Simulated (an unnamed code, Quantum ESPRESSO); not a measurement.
# 1T-SnBr2, 1 layer: simulated STM images, part 3 of 4

What would a tunnelling microscope show on 1T-SnBr2, 1 layer at either bias?

Quantum ESPRESSO 7.5; plane-wave DFT, LDA, GBRV ultrasoft pseudopotentials; geometry and cross-check by the unnamed code with PAW datasets.

So far. Step 2 (Relaxation with the unnamed code): The relaxation lowers the energy by 1056 meV an atom. Step 4 (Electrostatic potential): The vacuum is flat to 0.1 meV/Å, so its level is well defined. Inside the slab the curve depends on the local part of the pseudopotentials; only the vacuum level has a meaning of its own.

## Step 6: Image for the window -1 to 0 eV

Level of this step: Tersoff-Hamann image from the integrated local DOS; plane-wave DFT, LDA, GBRV ultrasoft pseudopotentials (Quantum ESPRESSO).

plot_num = 10 sums |ψ|² between emin and emax. In the Tersoff-Hamann picture the current is taken as proportional to this sum, best at low bias; filled states show at negative sample bias.

The input, ildos0.in:

```
&inputpp
  prefix = 'nscf'
  outdir = './out'
  filplot = 'ildos0.dat'
  plot_num = 10
  emin = -1.9006
  emax = -0.9006
/
```

On the command line:

```bash
> OMP_NUM_THREADS=1 mpirun -n 4 pp.x -in ildos0.in > ildos0.out
```

Log:

```text
[banner, memory and clock lines left out]
Program POST-PROC v.7.5 starts

          URL

     ./out/nscf.save/

     IMPORTANT: XC functional enforced from input :
     Exchange-correlation= PZ
                           (   1   1   0   0   0   0   0)
     Any further DFT definition will be discarded
     Please, verify this is what you really want

     negative rho (up, down):  3.601E-05 0.000E+00

     Calling punch_plot, plot_num =  10
     Writing data to file  ildos0.dat
     Message from routine chdens:
     namelist plot not found or invalid, exiting
```

Read from the output:

| Property | Result |
| --- | --- |
| corrugation, -1 to 0 eV, current set at 2.5 Å | 0.7816 Å |
| corrugation, -1 to 0 eV, current set at 3.5 Å | 0.3017 Å |
| decay constant κ of the states from -1 to 0 eV (the density falls as exp(−2κz)) | 1.321 Å⁻¹ |

Window -1 to 0 eV. Table of planar mean of the window's density by height over the top atom:

```tsv
height over the top atom (Å)	planar mean of the window's density (e/Å³)
1.50	0.00295
1.70	0.00177
1.90	0.00105
2.10	6.3e-4
2.30	3.7e-4
2.50	2.2e-4
2.70	1.3e-4
2.90	7.7e-5
3.10	4.5e-5
3.30	2.7e-5
3.50	1.6e-5
3.70	9.3e-6
3.90	5.4e-6
4.10	3.1e-6
4.30	1.8e-6
4.50	1.1e-6
4.70	7.1e-7
4.90	4.5e-7
```

Density over a1 and a2. Window -1 to 0 eV about the Fermi level; constant height, 2.5 Å over the top atom.

Ten even steps from '_' (0.99 × 1e-4 e/Å³) to '@' (5.14 × 1e-4 e/Å³), each cell a mean:
```
__________......::::----================----::::....____________
________....::::----====++++++++++++++====--::::....____________
____....::::----==++++****####******++++==----::....____________
__....::::--==++++**######%%%%####****++==----::....____________
....::----==++**####%%%%%%%%%%%%####**++==----::....____________
..::----==++**##%%%%@@@@@@@@@@%%####**++==--::::....__________..
::----==++**##%%@@@@@@@@@@@@@@%%##**++==----::......________....
::--==++**##%%%%@@@@@@@@@@@@%%##**++++==--::::....________....::
--====++**##%%%%@@@@@@@@@@%%##****++==--::::....________....::::
--==++****##%%%%%%%%%%%%####**++====--::::....__________....::::
--==++****####%%%%%%####****++==----::::....__________......::--
--====++**************++++====--::::......____________......::--
----====++++++++++++++====----::::....________________......::::
------==============----::::::......__________________......::::
::::--------------::::::::......______________________........::
::::::::::::::::::::........____________________________........
........................__________________________________......
__..........____________________________________________________
__________________________......................________________
______________________............................______________
__________________......::::::::::::::::::::........____________
______________......::::::--------------::::::......____________
```
Columns: a1 from 0 to 0.969; rows upwards: a2 from 0 to 0.969.

Tip height over the top atom over a1 and a2. Window -1 to 0 eV about the Fermi level; constant current, set by the mean density at 2.5 Å.

Values in Å, 12 rows by 16 columns, each cell a mean:
```
2.06 2.18 2.31 2.42 2.51 2.57 2.61 2.62 2.62 2.59 2.54 2.47 2.38 2.26 2.12 2.04
2.22 2.35 2.46 2.56 2.62 2.67 2.69 2.70 2.68 2.64 2.58 2.49 2.38 2.25 2.15 2.13
2.37 2.48 2.58 2.65 2.71 2.74 2.75 2.74 2.70 2.65 2.58 2.48 2.36 2.25 2.20 2.25
2.48 2.58 2.66 2.72 2.75 2.77 2.76 2.74 2.69 2.63 2.54 2.43 2.32 2.24 2.27 2.37
2.54 2.63 2.69 2.74 2.76 2.76 2.75 2.71 2.65 2.57 2.47 2.36 2.27 2.25 2.33 2.44
2.57 2.64 2.69 2.72 2.73 2.72 2.69 2.64 2.57 2.47 2.37 2.26 2.22 2.27 2.37 2.48
2.56 2.62 2.65 2.67 2.66 2.64 2.60 2.53 2.44 2.34 2.24 2.17 2.19 2.28 2.39 2.48
2.51 2.55 2.58 2.58 2.56 2.52 2.47 2.39 2.30 2.21 2.14 2.13 2.19 2.28 2.37 2.45
2.42 2.45 2.46 2.45 2.42 2.38 2.33 2.26 2.20 2.16 2.14 2.15 2.20 2.26 2.33 2.38
2.29 2.30 2.30 2.29 2.27 2.26 2.25 2.25 2.25 2.25 2.25 2.24 2.24 2.25 2.26 2.27
2.13 2.13 2.15 2.19 2.24 2.29 2.33 2.36 2.38 2.39 2.37 2.34 2.29 2.24 2.19 2.15
2.01 2.06 2.15 2.26 2.35 2.42 2.47 2.51 2.52 2.50 2.47 2.42 2.34 2.25 2.14 2.04
```
Columns: a1 from 0 to 0.969; rows upwards: a2 from 0 to 0.969.

Density over a1 and a2. Window -1 to 0 eV about the Fermi level; constant height, 3.5 Å over the top atom.

Ten even steps from '0' (1.15 × 1e-5 e/Å³) to '9' (2.54 × 1e-5 e/Å³), each cell a mean:
```
00000112223334445443322221000000
00012222234555555554322222100000
00122233456666666655433222100000
01222345567788887665543221000000
12223456788899887765432221100001
22234567889999987765322211100111
22345678899999887654322211000112
23456788999999887653322110001122
33566789999998766533222111111222
34556788888887655433322111112233
34556778887776544322211000011223
34566667766654432332101110012323
33455555555433332221001110012223
23333454333322321110000000112232
22223333222222211011000010012222
22222222222111110011001100011122
22222212111111110010001001111111
10111001110001110010101011000111
00000000000011111122111110000000
00000000111112222332222111100000
00000001111222332223322211100000
10000001222223333333222221100000
```
Columns: a1 from 0 to 0.969; rows upwards: a2 from 0 to 0.969.

Tip height over the top atom over a1 and a2. Window -1 to 0 eV about the Fermi level; constant current, set by the mean density at 3.5 Å.

Ten even steps from '0' (3.33 Å) to '9' (3.63 Å), each cell a mean:
```
01122334555666777666655443222110
12223445557778888777655443222100
22335556678889998887665553232111
33345677888899998887765443332223
34456778999999999987765543322223
45557789999999999987655444322234
45678899999999999887654443322344
56678899999999998876554333223344
56788999999999998765554432234455
66789999999999987655544322234455
67788899999888776554434323333455
66778888888877665554332223344555
56677777777765654543221122344555
55666776666555543432222222343455
55555665555444443321232112344444
44445544444344333211221123334444
43344433444333222222222222233344
33323333333222233333333322222333
32222322222333343444334333222223
11111222233344444554444433322221
00001223344445655555554444322110
00012333444555666665554443332100
```
Columns: a1 from 0 to 0.969; rows upwards: a2 from 0 to 0.969.

Density of the states in the window in the ca plane at fractional y = 0.000, with atoms of Sn within 0.2 Å of it.

Ten steps, logarithmic in the rise over the least value, from '0' (0.00 × 1e-2 Å⁻³) to '9' (9.69 × 1e-2 Å⁻³), each cell a mean:
```
00000000000000001111015658364011110000000000
00000000000000112233213665652133222100000000
00000000000000123444432456532455443210000000
00000000000001234556652244313566554210000000
00000000000001234566652133213566654210000000
00000000000000134555542355422455543210000000
00000000000000122334322566642244332110000000
00000000000000011122114645563122211100000000
00000000000000000011025679364011000000000000
```
Columns run along c (16.0 Å, from fractional 0.02 to 0.86 of the cell), rows up along a (3.5 Å). Atoms in or near the plane, at fractional coordinates: Sn at (0.50, 0.00).

Shared out to the nearest atoms, the density of the states in the window (by size) has 81 % on Br; its largest share on one atom is 41 % (Br3), and it takes 2 of the 3 atoms to pass 80 %.

## Step 7: Image for the window 0 to 1 eV

The input, ildos1.in:

```
&inputpp
  prefix = 'nscf'
  outdir = './out'
  filplot = 'ildos1.dat'
  plot_num = 10
  emin = -0.9006
  emax = 0.0994
/
```

On the command line:

```bash
> OMP_NUM_THREADS=1 mpirun -n 4 pp.x -in ildos1.in > ildos1.out
```

Read from the output:

* corrugation, 0 to 1 eV, current set at 2.5 Å: 1.141 Å
* corrugation, 0 to 1 eV, current set at 3.5 Å: 0.7852 Å
* decay constant κ of the states from 0 to 1 eV (the density falls as exp(−2κz)): 1.416 Å⁻¹

Window 0 to 1 eV. The planar mean of the window's density by height over the top atom:

```tsv
height over the top atom (Å)	planar mean of the window's density (e/Å³)
1.50	0.00242
1.70	0.00149
1.90	8.9e-4
2.10	5.3e-4
2.30	3.1e-4
2.50	1.8e-4
2.70	1.0e-4
2.90	5.9e-5
3.10	3.3e-5
3.30	1.9e-5
3.50	1.1e-5
3.70	6.1e-6
3.90	3.4e-6
4.10	1.9e-6
4.30	1.0e-6
4.50	6.2e-7
4.70	4.0e-7
4.90	2.5e-7
```

Density over a1 and a2. Window 0 to 1 eV about the Fermi level; constant height, 2.5 Å over the top atom.

Ten even steps from '_' (0.30 × 1e-4 e/Å³) to '@' (4.46 × 1e-4 e/Å³), each cell a mean:
```
::::::::::::::------======================--------::::::::::::::
::::::::::------====++++++++++++++++++++======----::::::::::::::
::::::------====++++******######******++++====----::::::::::::::
::::----====++++**######%%%%%%######****++====----::::::::::::::
::----====++****##%%%%%%@@@@%%%%%%##****++====----::::::::::::::
::--====++**####%%@@@@@@@@@@@@%%%%##**++++==----::::::......::::
----==++****##%%@@@@@@@@@@@@@@%%####**++==----::::..........::::
--====++**##%%%%@@@@@@@@@@@@%%####**++==----::::............::::
--==++****##%%@@@@@@@@@@@@%%####**++==----::::..............::::
--==++**####%%%%@@@@%%%%%%##**++++==--::::......____........::--
--==++****####%%%%%%%%####**++====--::::....__________......::--
--==++++****########****++++==--::::....______________......::--
--====++++**********++++==----::::....________________......::--
--======++++++++++====----::::......__________________......::::
------============------::::....______________________......::::
::----------------::::::......________________________......::::
::::----------::::::::........______________________........::::
::::::::::::::::::............__________________............::::
::::::::::::::::..........................................::::::
::::::::::::::::::......................................::::::::
::::::::::::::::::::::::::::::::::::::::::::::::::::::::::::::::
::::::::::::::::::::--------------------------::::::::::::::::::
```
Columns: a1 from 0 to 0.969; rows upwards: a2 from 0 to 0.969.

Tip height over the top atom over a1 and a2. Window 0 to 1 eV about the Fermi level; constant current, set by the mean density at 2.5 Å.

Ten even steps from '0' (1.66 Å) to '9' (2.80 Å), each cell a mean:
```
55566667777778888887777766666555
55666777788888888888877776666555
66667778888999999888887776666555
66677888899999999988887776665556
66778889999999999998887766655556
67788899999999999988877766555556
77888999999999999988877665555566
77888999999999999888776555445566
77889999999999998887665544445566
78889999999999988776654433345567
78889999999998887766543323345567
78888999999888776654332122345567
77888888888887766543211112345567
77788888887776654432100012345566
77777887777665543221000012345566
67777777766655433210000123345566
66677666665554332221112233445566
66666666555544433333333344455556
66666655555554444444444445555556
55555555555555555555555555555555
55555555666666666666666666655555
55555666666777777777776666665555
```
Columns: a1 from 0 to 0.969; rows upwards: a2 from 0 to 0.969.

Density over a1 and a2. Window 0 to 1 eV about the Fermi level; constant height, 3.5 Å over the top atom.

Ten even steps from '_' (0.32 × 1e-5 e/Å³) to '@' (2.15 × 1e-5 e/Å³), each cell a mean:
```
--------------==============++++++++==============--------------
--------============++++**************++==============----------
----========++++++****##############****++++========------------
----======++******####%%%%%%%%%%######****++========----::::::--
--======++****####%%%%@@@@@@@@%%%%####****++======------::::----
--======++**##%%%%@@@@@@@@@@@@%%%%##****++======------::::::----
--====++**##%%%%@@@@@@@@@@@@@@%%%%##**++====------::::::::::----
--==++**####%%@@@@@@@@@@@@@@%%%%##**++====----::::......::::----
--==++**####%%@@@@@@@@@@@@%%%%##**++==------::::::......::::----
====++**####%%%%@@@@@@%%%%##****++==------::::..........::::----
==++++**####%%%%%%%%%%####****++==----::::....______......::::--
====++**##############****++==----::::....____________..::::::--
--==++********##******++====----::::..________________..::::----
--======++****++++======------::....__________________....::----
--======++++++========----::::....____________________..::::----
--================----::::::....____________________....::::----
--==============----::::::......__________________......::::----
----======--------::::..........____________............::::----
--------------::::::::..::::................::..::....::::::::--
------------::::--::::::::::::::::::::::::::::::::::::::::::----
------------::------------------------------------------::------
----------------------------------------------------------------
```
Columns: a1 from 0 to 0.969; rows upwards: a2 from 0 to 0.969.

Tip height over the top atom over a1 and a2. Window 0 to 1 eV about the Fermi level; constant current, set by the mean density at 3.5 Å.

Values in Å, 12 rows by 16 columns, each cell a mean:
```
3.45 3.46 3.49 3.51 3.52 3.55 3.56 3.57 3.57 3.55 3.53 3.52 3.51 3.47 3.44 3.45
3.46 3.51 3.55 3.57 3.62 3.62 3.64 3.65 3.63 3.62 3.58 3.55 3.52 3.47 3.45 3.44
3.49 3.53 3.59 3.62 3.66 3.69 3.71 3.68 3.65 3.62 3.58 3.53 3.49 3.44 3.41 3.45
3.49 3.56 3.62 3.66 3.71 3.73 3.72 3.69 3.64 3.60 3.53 3.46 3.43 3.39 3.40 3.44
3.50 3.59 3.64 3.69 3.72 3.72 3.70 3.66 3.60 3.52 3.44 3.37 3.33 3.33 3.35 3.42
3.52 3.60 3.64 3.67 3.69 3.67 3.64 3.59 3.51 3.42 3.33 3.24 3.21 3.25 3.34 3.43
3.51 3.58 3.62 3.63 3.64 3.60 3.55 3.48 3.39 3.28 3.17 3.09 3.11 3.22 3.32 3.43
3.50 3.55 3.59 3.58 3.56 3.51 3.44 3.35 3.26 3.13 3.01 3.00 3.10 3.22 3.34 3.42
3.49 3.53 3.54 3.53 3.49 3.43 3.35 3.26 3.15 3.06 3.02 3.06 3.15 3.27 3.35 3.43
3.47 3.50 3.49 3.47 3.43 3.39 3.32 3.26 3.20 3.18 3.18 3.22 3.28 3.35 3.40 3.46
3.45 3.45 3.45 3.42 3.41 3.40 3.36 3.34 3.33 3.32 3.33 3.35 3.38 3.40 3.41 3.44
3.47 3.45 3.45 3.46 3.46 3.45 3.45 3.46 3.46 3.46 3.45 3.45 3.47 3.46 3.45 3.45
```
Columns: a1 from 0 to 0.969; rows upwards: a2 from 0 to 0.969.

## Step 8: Image for the window -0.3 to 0 eV

The input, ildos2.in:

```
&inputpp
  prefix = 'nscf'
  outdir = './out'
  filplot = 'ildos2.dat'
  plot_num = 10
  emin = -1.2006
  emax = -0.9006
/
```

On the command line:

```bash
> OMP_NUM_THREADS=1 mpirun -n 4 pp.x -in ildos2.in > ildos2.out
```

Window -0.3 to 0 eV. The planar mean of the window's density stays at 0 e/Å³ for height over the top atom from 1.5 to 4.9 Å.

The density is 0 e/Å³ all over the map of a1 and a2.

## Step 9: States from 0 to 2.2 eV

The input, ildos3.in:

```
&inputpp
  prefix = 'nscf'
  outdir = './out'
  filplot = 'ildos3.dat'
  plot_num = 10
  emin = -0.9006
  emax = 1.2994
/
```

On the command line:

```bash
> OMP_NUM_THREADS=1 mpirun -n 4 pp.x -in ildos3.in > ildos3.out
```

Numbers from this step:

- corrugation, 0 to 2.2 eV, current set at 2.5 Å: 0.5898 Å
- corrugation, 0 to 2.2 eV, current set at 3.5 Å: 0.3183 Å
- decay constant κ of the states from 0 to 2.2 eV (the density falls as exp(−2κz)): 1.260 Å⁻¹

Window 0 to 2.2 eV. Planar mean of the window's density against height over the top atom:

```tsv
height over the top atom (Å)	planar mean of the window's density (e/Å³)
1.50	0.00590
1.70	0.00376
1.90	0.00235
2.10	0.00145
2.30	8.9e-4
2.50	5.4e-4
2.70	3.3e-4
2.90	2.0e-4
3.10	1.2e-4
3.30	7.2e-5
3.50	4.4e-5
3.70	2.6e-5
3.90	1.6e-5
4.10	9.6e-6
4.30	5.8e-6
4.50	3.6e-6
4.70	2.3e-6
4.90	1.4e-6
```

Tip height over the top atom over a1 and a2. Window 0 to 2.2 eV about the Fermi level; constant current, set by the mean density at 2.5 Å.

Values in Å, 12 rows by 16 columns, each cell a mean:
```
2.31 2.35 2.41 2.47 2.52 2.56 2.59 2.60 2.60 2.58 2.54 2.50 2.44 2.38 2.33 2.31
2.36 2.43 2.50 2.56 2.61 2.65 2.67 2.67 2.66 2.63 2.58 2.51 2.44 2.38 2.33 2.33
2.43 2.51 2.58 2.64 2.69 2.71 2.72 2.71 2.68 2.64 2.58 2.50 2.42 2.36 2.34 2.36
2.49 2.57 2.64 2.69 2.73 2.74 2.74 2.72 2.67 2.61 2.54 2.45 2.38 2.34 2.35 2.41
2.53 2.61 2.67 2.71 2.74 2.74 2.72 2.68 2.63 2.55 2.47 2.38 2.32 2.31 2.36 2.45
2.55 2.62 2.67 2.70 2.71 2.70 2.67 2.62 2.55 2.46 2.37 2.29 2.26 2.30 2.37 2.47
2.54 2.60 2.64 2.65 2.65 2.62 2.58 2.51 2.43 2.34 2.25 2.21 2.22 2.29 2.38 2.47
2.51 2.55 2.58 2.58 2.56 2.52 2.47 2.39 2.31 2.23 2.18 2.17 2.21 2.29 2.37 2.45
2.46 2.48 2.49 2.48 2.46 2.41 2.36 2.30 2.24 2.19 2.18 2.19 2.24 2.30 2.36 2.42
2.39 2.40 2.40 2.39 2.36 2.34 2.31 2.29 2.27 2.26 2.26 2.27 2.29 2.32 2.35 2.37
2.33 2.33 2.33 2.34 2.34 2.35 2.36 2.37 2.38 2.38 2.37 2.36 2.35 2.34 2.33 2.33
2.30 2.31 2.34 2.37 2.41 2.45 2.47 2.49 2.50 2.49 2.47 2.44 2.41 2.37 2.33 2.31
```
Columns: a1 from 0 to 0.969; rows upwards: a2 from 0 to 0.969.

(Continued in part 4 of 4.)

[Logs are printed without paths, hosts, clocks, repeated set-up lines and the standing remarks that a program may print on its own settings, such as how far it seeks lower states.]

[Hosts, paths, dates, database ids (printed as entryN), source tags and the programs' standing remarks are cut or masked in the printed files.]

[Maps of the electrostatic potential energy from the unnamed code leave out the sawtooth potential of an applied field or a dipole correction, so their vacuum need not be flat; planar profiles and work functions include it.]
